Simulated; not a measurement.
# HfS2 monolayer (1T): modes against uniaxial strain along a, the zigzag direction, with the width clamped

Aim: how do the optical modes of HfS2 monolayer (1T) shift and split under this strain?

Main program and level: unnamed code; DFT PBE, scalar-relativistic, plane waves, PAW; PAW set soft_1.

## Step 1: The starting structure

The cell holds 3 atoms: 1 Hf and 2 S. Its edges and angles: a = 3.590 Å, b = 3.590 Å, c = 29.504 Å, α = 90.0°, β = 90.0°, γ = 120.0°. Vacuum lies along c. The height across the vacuum is the one that the program set for its solve, not the one typed.

## Step 2: Relaxation

The cell and atoms are relaxed, since residual forces and stress would shift the frequencies. The program lengthens the typed cell of 20.0 Å along the normal to 29.5 Å, as its cut-off of the electrostatics needs, and moves no atom.

Input file input.yaml:

```yaml
crystal:
  lattice:
    - [3.59, 0.0, 0.0]
    - [-1.795, 3.10903, 0.0]
    - [0.0, 0.0, 20.0]
  atoms:
    - { symbol: Hf, position: [0.0, 0.0, 0.5] }
    - { symbol: S, position: [0.333333, 0.666667, 0.5713] }
    - { symbol: S, position: [0.666667, 0.333333, 0.4287] }
  periodic: [true, true, false]
kpoints:
  mp_grid: { grid: [9, 9, 1] }
hamiltonian:
  xc: pbe
  pseudopotentials: { kind: paw, paw: { folder: soft_1 } }
scf:
  occupations: { method: gaussian, width: 0.02 }
output:
  forces: true
  stress: true
  eigenvalues: true
relax:
  adjacent_minimum: "off"
  f_tol: 0.005
  max_steps: 80
  cell: { stress_2d_tol: 0.02 }
```

Command:

```
dft run input.yaml --threads 4 --pin off --max-ram 16384MiB --backend cpu --events-out ev --progress --plain --runs-dir out
```

Numbers of over 12 decimals in the logs are rounded to 6 here.

Log:

```text
Warning: crystal.periodic: the lattice vector that does not repeat stood 0.000° off the slab's normal, 20.000 Å along it as the deck builds it. The run solves the slab on a vector along the normal, 29.504 Å long, with every atom where it was (on the deck's vector they left 17.15 Å outside them, and the widest stretch free of ions among them is 1.43 Å). A fractional position that the run reports is one of the run's ce [...]
Warning: the atoms were moved onto the symmetric positions of the space group found under crystal.symmetry.tolerance 1.0e-5 (fractional; no operation is sought that the atoms, as they stand in a round, miss by more than twice it, and no atom is moved by as much as it), and the run uses the moved positions. Before a round's move an operation carried an atom to 3.59e-6 Å from where it should land, the largest such dist [...]
crystal.periodic: the lattice vector that does not repeat stood 0.000° off the slab's normal, 20.000 Å along it as the deck builds it. The run solves the slab on a vector along the normal, 29.504 Å long, with every atom where it was (on the deck's vector they left 17.15 Å outside them, and the widest stretch free of ions among them is 1.43 Å). A fractional position that the run reports is one of the run's cell, which [...]
Engine: dft, aarch64-unknown-linux-gnu
Pseudopotentials: kind: paw
Pseudopotential: Hf, paw, valence charge 26, recommended cutoff 420 eV (normal), soft_1/Hf.paw
Pseudopotential: S, paw, valence charge 6, recommended cutoff 420 eV (normal), soft_1/S.paw
Functional definition: PBE
  parameter kappa = 0.804
  parameter beta = 0.066725
  exchange = pbe_x(kappa = kappa, mu = beta*pi^2/3)
  correlation = pbe_c(beta = beta)
Crystal: 3 atoms, lattice volume = 329.306 Å³
Basis set: ecut = 420 eV, 6321 PW (Γ), exchange–correlation on 48×48×400 points (8 copies of the dense FFT grid, shifted against one another)
Bands: 23, of which v1, the nominal top of the filled ones, is band 19 counted from 1 (18 counted from 0)
Symmetry: 12 space group operations
Space group: P-3m1 (ITA 164), of the structure as read, at distance tolerance 6.9e-5 Å
k-points: 12 of 81
Non-local potential: Hf, projectors of the file, l = 0: 3, l = 1: 2, l = 2: 2, l = 3: 3
Non-local potential: S, projectors of the file, l = 0: 2, l = 1: 2, l = 2: 1
PAW form: soft (Blöchl's): semilocal exchange-correlation on the pseudo side does not see the compensation charge
PAW one-centre angular grid: Hf, 590 points (default); XC on 64 Gauss nodes
PAW one-centre angular grid: S, 110 points (default); XC on 64 Gauss nodes
Initial density: superposition of atomic densities (neutral atoms: chi_scale 0, normalization atom)
Initial wavefunctions: pseudopotential atomic-orbital guess
Functional: x = pbe(κ = 0.804, μ = 0.219515), c = pbe(β = 0.066725)
SCF iter   1: F=—  HF=-17531.866262 eV  |F-HF|=—  |Δ(HF+E_count)|=         —  Δρ=2.38e-2  dr2=2.87e0  ethr=3.10e-3  ⟨swp⟩=16.8  Hψ=2365  notcnv=0
preconditioner: auto → none  [insulator: Δε(μ)=2.166 eV  Ē_g=11.593 eV  σ=0.020 eV  W_gap=1.00  n_scr=16 (ndim 8)  ℏωp=11.2 eV  f_vac=0.774  D(μ)=0.00/eV (n_scr^D=0)  ε∞_Penn≈1.9]
SCF iter   2: F=—  HF=-17531.145146 eV  |F-HF|=—  |Δ(HF+E_count)|=   7.21e-1  Δρ=1.16e-2  dr2=7.08e-1  ethr=3.10e-3  ⟨swp⟩=4.2  Hψ=824  notcnv=0
SCF iter   3: F=—  HF=-17531.037985 eV  |F-HF|=—  |Δ(HF+E_count)|=   1.07e-1  Δρ=5.93e-3  dr2=2.31e-1  ethr=1.86e-3  ⟨swp⟩=5.2  Hψ=838  notcnv=0
SCF iter   4: F=—  HF=-17530.997923 eV  |F-HF|=—  |Δ(HF+E_count)|=   4.01e-2  Δρ=2.98e-3  dr2=2.47e-2  ethr=6.08e-4  ⟨swp⟩=3.7  Hψ=529  notcnv=0
SCF iter   5: F=—  HF=-17530.999839 eV  |F-HF|=—  |Δ(HF+E_count)|=   1.92e-3  Δρ=1.08e-3  dr2=2.09e-3  ethr=6.50e-5  ⟨swp⟩=3.6  Hψ=660  notcnv=0
SCF iter   6: F=—  HF=-17530.998989 eV  |F-HF|=—  |Δ(HF+E_count)|=   8.50e-4  Δρ=2.97e-4  dr2=3.07e-4  ethr=5.50e-6  ⟨swp⟩=3.5  Hψ=733  notcnv=0
SCF iter   7: F=—  HF=-17530.998980 eV  |F-HF|=—  |Δ(HF+E_count)|=   8.99e-6  Δρ=1.59e-4  dr2=1.84e-4  ethr=8.08e-7  ⟨swp⟩=3.1  Hψ=624  notcnv=0
SCF iter   8: F=—  HF=-17530.998941 eV  |F-HF|=—  |Δ(HF+E_count)|=   3.91e-5  Δρ=8.00e-5  dr2=4.27e-5  ethr=4.84e-7  ⟨swp⟩=2.6  Hψ=441  notcnv=0
SCF iter   9: F=—  HF=-17530.998876 eV  |F-HF|=—  |Δ(HF+E_count)|=   6.53e-5  Δρ=7.90e-6  dr2=6.32e-7  ethr=1.12e-7  ⟨swp⟩=3.4  Hψ=593  notcnv=0
SCF iter  10: F=-17530.998875 eV  HF=-17530.998875 eV  |F-HF|=1.67e-8  |Δ(HF+E_count)|=   2.83e-7  Δρ=1.48e-6  dr2=1.99e-8  ethr=2.63e-10  ⟨swp⟩=12.1  Hψ=1981  notcnv=0
SCF 1 converged in 10 iterations: F = -17530.998875 eV  dr2 = 1.99e-8
  greatest PAW one-centre occupation: 0.999 electrons in one spin orbital (limit 2), on the Hf atom at site 0 (counted from 0), in its partial waves of l = 0
relax step   1: F+E_penalty+E_count = -17530.99887531 eV  Δ(F+E_penalty+E_count) = +0.000e0 eV  max|allowed force component| = 6.066e-1 eV/Å  Δτ_max = 0.0000 Å  P = +3.167 N/m  Ω = 329.306 Å³  fix = [c, alpha, beta]  reactions: c +0.000 N/m  (10 SCF iters, dr2 threshold 1.00e-7 eV, accepted)
Crystal: 3 atoms, lattice volume = 337.928 Å³
Basis set: ecut = 420 eV, 6507 PW (Γ), exchange–correlation on 48×48×400 points (8 copies of the dense FFT grid, shifted against one another)
Initial density: handed on by an earlier stage of this run
Initial wavefunctions: those handed on with the density
iter 1 solved again at ethr=2.45e-4 eV; its pass at ethr=3.10e-3 eV (dr2=9.32e-2 eV) is discarded
SCF iter   1: F=—  HF=-17531.049456 eV  |F-HF|=—  |Δ(HF+E_count)|=         —  Δρ=2.41e-3  dr2=9.02e-2  ethr=2.45e-4  ⟨swp⟩=2.0  Hψ=2255  notcnv=0
preconditioner: auto → none  [insulator: Δε(μ)=1.249 eV  Ē_g=11.655 eV  σ=0.020 eV  W_gap=1.00  n_scr=16 (ndim 8)  ℏωp=11.1 eV  f_vac=0.779  D(μ)=0.00/eV (n_scr^D=0)  ε∞_Penn≈1.9]
SCF iter   2: F=—  HF=-17531.056421 eV  |F-HF|=—  |Δ(HF+E_count)|=   6.96e-3  Δρ=2.97e-3  dr2=1.29e-1  ethr=2.37e-4  ⟨swp⟩=5.3  Hψ=763  notcnv=0
SCF iter   3: F=—  HF=-17531.030037 eV  |F-HF|=—  |Δ(HF+E_count)|=   2.64e-2  Δρ=5.76e-4  dr2=2.52e-3  ethr=2.37e-4  ⟨swp⟩=3.8  Hψ=481  notcnv=0
SCF iter   4: F=—  HF=-17531.030021 eV  |F-HF|=—  |Δ(HF+E_count)|=   1.64e-5  Δρ=2.21e-4  dr2=1.74e-4  ethr=6.63e-6  ⟨swp⟩=3.3  Hψ=693  notcnv=0
SCF iter   5: F=—  HF=-17531.029936 eV  |F-HF|=—  |Δ(HF+E_count)|=   8.48e-5  Δρ=8.24e-5  dr2=1.72e-5  ethr=4.58e-7  ⟨swp⟩=2.9  Hψ=598  notcnv=0
SCF iter   6: F=—  HF=-17531.029937 eV  |F-HF|=—  |Δ(HF+E_count)|=   9.07e-7  Δρ=3.71e-5  dr2=2.54e-6  ethr=4.54e-8  ⟨swp⟩=3.1  Hψ=612  notcnv=0
SCF iter   7: F=-17531.029937 eV  HF=-17531.029937 eV  |F-HF|=5.94e-9  |Δ(HF+E_count)|=   2.17e-7  Δρ=5.28e-6  dr2=4.17e-8  ethr=7.89e-10  ⟨swp⟩=9.5  Hψ=2073  notcnv=0
the search or the solves at the SCF's close seem to have found levels that the self-consistency loop had missed (the run counts 1). By its estimate they hold under 1e-12 electrons; where the run keeps them, the occupations were computed again with them
SCF 2 converged in 7 iterations: F = -17531.029937 eV  dr2 = 4.17e-8
relax step   2: F+E_penalty+E_count = -17531.02993716 eV  Δ(F+E_penalty+E_count) = -3.106e-2 eV  max|allowed force component| = 4.366e-1 eV/Å  Δτ_max = 0.0649 Å  P = -0.561 N/m  Ω = 337.928 Å³  energy of the carried Pulay correction = -3.887e-4 eV  fix = [c, alpha, beta]  reactions: c -0.000 N/m  (7 SCF iters, dr2 threshold 3.00e-7 eV, accepted)
Crystal: 3 atoms, lattice volume = 341.600 Å³
Basis set: ecut = 420 eV, 6567 PW (Γ), exchange–correlation on 48×48×400 points (8 copies of the dense FFT grid, shifted against one another)
iter 1 solved again at ethr=2.45e-5 eV; its pass at ethr=3.10e-3 eV (dr2=9.30e-3 eV) is discarded
SCF iter   1: F=—  HF=-17531.049714 eV  |F-HF|=—  |Δ(HF+E_count)|=         —  Δρ=1.03e-3  dr2=9.98e-3  ethr=2.45e-5  ⟨swp⟩=3.2  Hψ=2345  notcnv=0
preconditioner: auto → none  [insulator: Δε(μ)=1.310 eV  Ē_g=11.672 eV  σ=0.020 eV  W_gap=1.00  n_scr=16 (ndim 8)  ℏωp=11.0 eV  f_vac=0.783  D(μ)=0.00/eV (n_scr^D=0)  ε∞_Penn≈1.9]
SCF iter   2: F=—  HF=-17531.049633 eV  |F-HF|=—  |Δ(HF+E_count)|=   8.09e-5  Δρ=8.81e-4  dr2=1.03e-2  ethr=2.45e-5  ⟨swp⟩=4.6  Hψ=728  notcnv=0
SCF iter   3: F=—  HF=-17531.047477 eV  |F-HF|=—  |Δ(HF+E_count)|=   2.16e-3  Δρ=3.18e-4  dr2=3.23e-4  ethr=2.45e-5  ⟨swp⟩=3.6  Hψ=476  notcnv=0
SCF iter   4: F=—  HF=-17531.047441 eV  |F-HF|=—  |Δ(HF+E_count)|=   3.60e-5  Δρ=8.15e-5  dr2=1.94e-5  ethr=8.49e-7  ⟨swp⟩=3.8  Hψ=660  notcnv=0
SCF iter   5: F=—  HF=-17531.047375 eV  |F-HF|=—  |Δ(HF+E_count)|=   6.64e-5  Δρ=2.72e-5  dr2=1.42e-6  ethr=5.10e-8  ⟨swp⟩=3.2  Hψ=594  notcnv=0
SCF iter   6: F=-17531.047375 eV  HF=-17531.047375 eV  |F-HF|=1.33e-7  |Δ(HF+E_count)|=   1.36e-7  Δρ=8.64e-6  dr2=1.25e-7  ethr=7.89e-10  ⟨swp⟩=12.2  Hψ=1935  notcnv=0
SCF 3 converged in 6 iterations: F = -17531.047375 eV  dr2 = 1.25e-7
relax step   3: F+E_penalty+E_count = -17531.04737458 eV  Δ(F+E_penalty+E_count) = -1.744e-2 eV  max|allowed force component| = 8.662e-3 eV/Å  Δτ_max = 0.0458 Å  P = -0.139 N/m  Ω = 341.600 Å³  energy of the carried Pulay correction = -5.513e-4 eV  fix = [c, alpha, beta]  reactions: c -0.000 N/m  (6 SCF iters, dr2 threshold 3.00e-7 eV, accepted)
[...]
relax step   4: F+E_penalty+E_count = -17531.04752023 eV  Δ(F+E_penalty+E_count) = -1.456e-4 eV  max|allowed force component| = 6.319e-4 eV/Å  Δτ_max = 0.0011 Å  P = -0.017 N/m  Ω = 340.853 Å³  energy of the carried Pulay correction = -5.184e-4 eV  fix = [c, alpha, beta]  reactions: c -0.000 N/m  (5 SCF iters, dr2 threshold 2.91e-8 eV, accepted)
Basis set: ecut = 420 eV, 6555 PW (Γ), exchange–correlation on 50×50×400 points (8 copies of the dense FFT grid, shifted against one another)
Initial wavefunctions: pseudopotential atomic-orbital guess (no wavefunctions were taken with the density)
iter 1 solved again at ethr=8.01e-7 eV; its pass at ethr=3.10e-3 eV (dr2=3.05e-4 eV) is discarded
SCF iter   1: F=—  HF=-17531.045868 eV  |F-HF|=—  |Δ(HF+E_count)|=         —  Δρ=1.08e-4  dr2=9.58e-7  ethr=8.01e-7  ⟨swp⟩=5.2  Hψ=3416  notcnv=0
preconditioner: auto → none  [insulator: Δε(μ)=1.327 eV  Ē_g=11.677 eV  σ=0.020 eV  W_gap=1.00  n_scr=16 (ndim 8)  ℏωp=11.0 eV  f_vac=0.782  D(μ)=0.00/eV (n_scr^D=0)  ε∞_Penn≈1.9]
SCF iter   2: F=—  HF=-17531.047277 eV  |F-HF|=—  |Δ(HF+E_count)|=   1.41e-3  Δρ=5.49e-5  dr2=6.28e-7  ethr=2.52e-9  ⟨swp⟩=4.3  Hψ=838  notcnv=0
SCF iter   3: F=—  HF=-17531.047756 eV  |F-HF|=—  |Δ(HF+E_count)|=   4.79e-4  Δρ=2.87e-5  dr2=4.70e-7  ethr=1.65e-9  ⟨swp⟩=3.1  Hψ=568  notcnv=0
SCF iter   4: F=—  HF=-17531.047927 eV  |F-HF|=—  |Δ(HF+E_count)|=   1.71e-4  Δρ=1.56e-5  dr2=4.29e-8  ethr=1.24e-9  ⟨swp⟩=3.8  Hψ=602  notcnv=0
SCF iter   5: F=—  HF=-17531.048036 eV  |F-HF|=—  |Δ(HF+E_count)|=   1.09e-4  Δρ=2.97e-6  dr2=1.36e-9  ethr=1.13e-10  ⟨swp⟩=3.7  Hψ=551  notcnv=0
SCF iter   6: F=—  HF=-17531.048047 eV  |F-HF|=—  |Δ(HF+E_count)|=   1.08e-5  Δρ=2.57e-7  dr2=9.48e-11  ethr=3.57e-12  ⟨swp⟩=4.2  Hψ=659  notcnv=0
SCF iter   7: F=—  HF=-17531.048047 eV  |F-HF|=—  |Δ(HF+E_count)|=   1.99e-7  Δρ=6.91e-8  dr2=9.84e-12  ethr=1.00e-12  ⟨swp⟩=2.6  Hψ=390  notcnv=0
SCF iter   8: F=-17531.048048 eV  HF=-17531.048048 eV  |F-HF|=4.15e-10  |Δ(HF+E_count)|=   2.53e-8  Δρ=1.26e-8  dr2=6.08e-13  ethr=1.00e-12  ⟨swp⟩=12.8  Hψ=2063  notcnv=0
SCF 5 converged in 8 iterations: F = -17531.048048 eV  dr2 = 6.08e-13
relax step   5: F+E_penalty+E_count = -17531.04804751 eV  Δ(F+E_penalty+E_count) = -5.273e-4 eV  max|allowed force component| = 1.124e-3 eV/Å  Δτ_max = 0.0000 Å  P = -0.015 N/m  Ω = 340.853 Å³  fix = [c, alpha, beta]  reactions: c -0.000 N/m  stress off target by 1.50e-2 N/m on what of the cell is left free  SCF on the basis re-selected at this cell (its energy is not comparable with the rows above)  (8 SCF iters)
basis re-selected at this cell: Δ(F+E_penalty+E_count) = -5.273e-4 eV, ΔP = +0.002 N/m vs the last step (what re-selecting the basis moved, of the pressure what is left beyond the Pulay correction that the steps carried, after the strain that the cell walked since its last selection, with what the two solves' SCF thresholds leave and, on support functions, any second-order correction that the steps lacked; it is no measure of the basis error at this ecutwfc). The dense FFT grid was sized anew with the basis: this SCF ran on 25×25×200 points, the steps before it on 24×24×200, so part of this shift can come from that change (see relax.cell in the input reference). [rest of the remark cut]
SCF converged after 8 iterations
Free energy (F): -17531.048048 eV
Harris-Foulkes:  -17531.048048 eV  (|F-HF|=4.15e-10)
Internal energy: -17531.048048 eV  (E = F + TS)
E sigma→0 (E₀):  -17531.048048 eV
Fermi energy:    -5.742610 eV
--- Per-component energies (eV) ---
  E_band       = -791.698419
  E_kinetic    = 614.905126
  E_local      = -78710.691551  (includes V_loc(G=0)·N_el)
  E_nonlocal   = 129.907630
  E_hartree    = 38835.723798
  E_xc         = -443.413700
  E_vxc        = -418.881186  (∫ρ·V_xc dr)
  E_paw        = -8914.583983  (= ΣΔE_a)
  E_vpaw       = -78.386265  (= ΣTr[D̂ρ^β])
  E_aug_tail   = 0.000080  (compensation charges beyond the density's cutoff)
  E_ewald      = 30957.104552
  E_smearing   = -0.000000  (= −TS)
  E_closure    = 0.000000  (closes the sum)
  Σ components = -17531.048048   (vs F -17531.048048, Δ=0.00e0)
--- Forces (eV/Å), atoms counted from 1 ---
  atom   1  Hf     0.00000000     0.00000000     0.00000000
  atom   2  S      0.00000000    -0.00000000    -0.00112396
  atom   3  S      0.00000000     0.00000000     0.00112396
  max |Σ_I F_I| component: 2.17e-19 eV/Å
--- 2D stress c σ (N/m, compression-positive) ---
       -0.015008       0.000000      -0.000000
       -0.000000      -0.015008      -0.000000
       -0.000000      -0.000000      -0.000000
  P = ½ c Tr σ = -0.0150 N/m
--- Band table (eV; the first three rows and the last of 12) ---
  k-point 0: bands = [... 15 lower, -9.0045, -7.2325, -6.4062, -6.4062, -4.3335, -4.3335, -3.5885, -1.0937]
  k-point 1: bands = [... 15 lower, -8.9325, -7.2160, -6.9804, -6.7219, -4.3321, -3.9302, -3.3200, -1.3227]
  k-point 2: bands = [... 15 lower, -8.7861, -8.5031, -7.1994, -6.8467, -4.6212, -3.2362, -2.8333, -1.4908]
  k-point 11: bands = [... 15 lower, -9.7740, -8.2144, -8.2144, -8.1462, -3.6243, -2.7810, -2.7810, -0.5028]
--- Relaxed structure (4 steps of the walk, 4 accepted, 1 SCFs on fresh bases) ---
  F+E_penalty+E_count = -17531.04804751 eV   max|allowed force component| = 1.124e-3 eV/Å   (the final SCF, on the basis selected at the relaxed cell)
  cell:  # Å, volume = 340.8534 Å³
    - [3.652398, 0.0, 0]
    - [-1.826199, 3.163069, 0]
    - [0, 0, 29.504]
  atoms:
    - { symbol: Hf, position: [0, 0, 0.338937] }
    - { symbol: S, position: [0.333333, 0.666667, 0.387955] }
    - { symbol: S, position: [0.666667, 0.333333, 0.289919] }
```

Wall time 7.9 s (4 threads of Arm Neoverse V2, shared host); peak memory 0.66 GiB.

The steps of the relaxation:

```
step  energy less that of the first step (eV)  largest force component (eV/Å)  volume (Å³)
   1                                   0.0000                          0.6066       329.31
   2                                  -0.0311                          0.4366       337.93
   3                                  -0.0485                          0.0087       341.60
   4                                  -0.0486                          0.0006       340.85
  5*                                  -0.0492                          0.0011       340.85
```

Relaxation steps marked * repeat the geometry before them on a plane-wave basis chosen anew for their cell, so energy and pressure can jump there.

The run keeps the 12 symmetry operations that it works with, so distortions that break them were not tested.

```
cell as run  before  after  change
      a (Å)   3.590  3.652  +1.7 %
      b (Å)   3.590  3.652  +1.7 %
```

The atoms that moved most (Å, along periodic axes as changes of fractional coordinates times the final cell, across vacuum about the mean position):

```
atom     dx     dy      dz  length
  S3  0.000  0.000  -0.020   0.020
  S2  0.000  0.000   0.020   0.020
```

The relaxed structure:

```
Hf S
1.0
     3.65240    0.00000    0.00000
    -1.82620    3.16307    0.00000
     0.00000    0.00000   29.50400
Hf S
1 2
Direct
  0.00000 0.00000 0.33894
  0.33333 0.66667 0.38796
  0.66667 0.33333 0.28992
```

This step gave:

| Item | Value |
| --- | --- |
| gap on the k-mesh | 1.328 eV |
| area per atom | 3.851 Å² |

The relaxation ends with a largest force component of 0.0011 eV/Å.

(Continued in part 2 of 3.)

[Logs are printed without paths, hosts, clocks, repeated set-up lines and the standing remarks that a program may print on its own settings, such as how far it seeks lower states.]

[Hosts, paths, dates, database ids (printed as entryN), source tags and the programs' standing remarks are cut or masked in the printed files.]
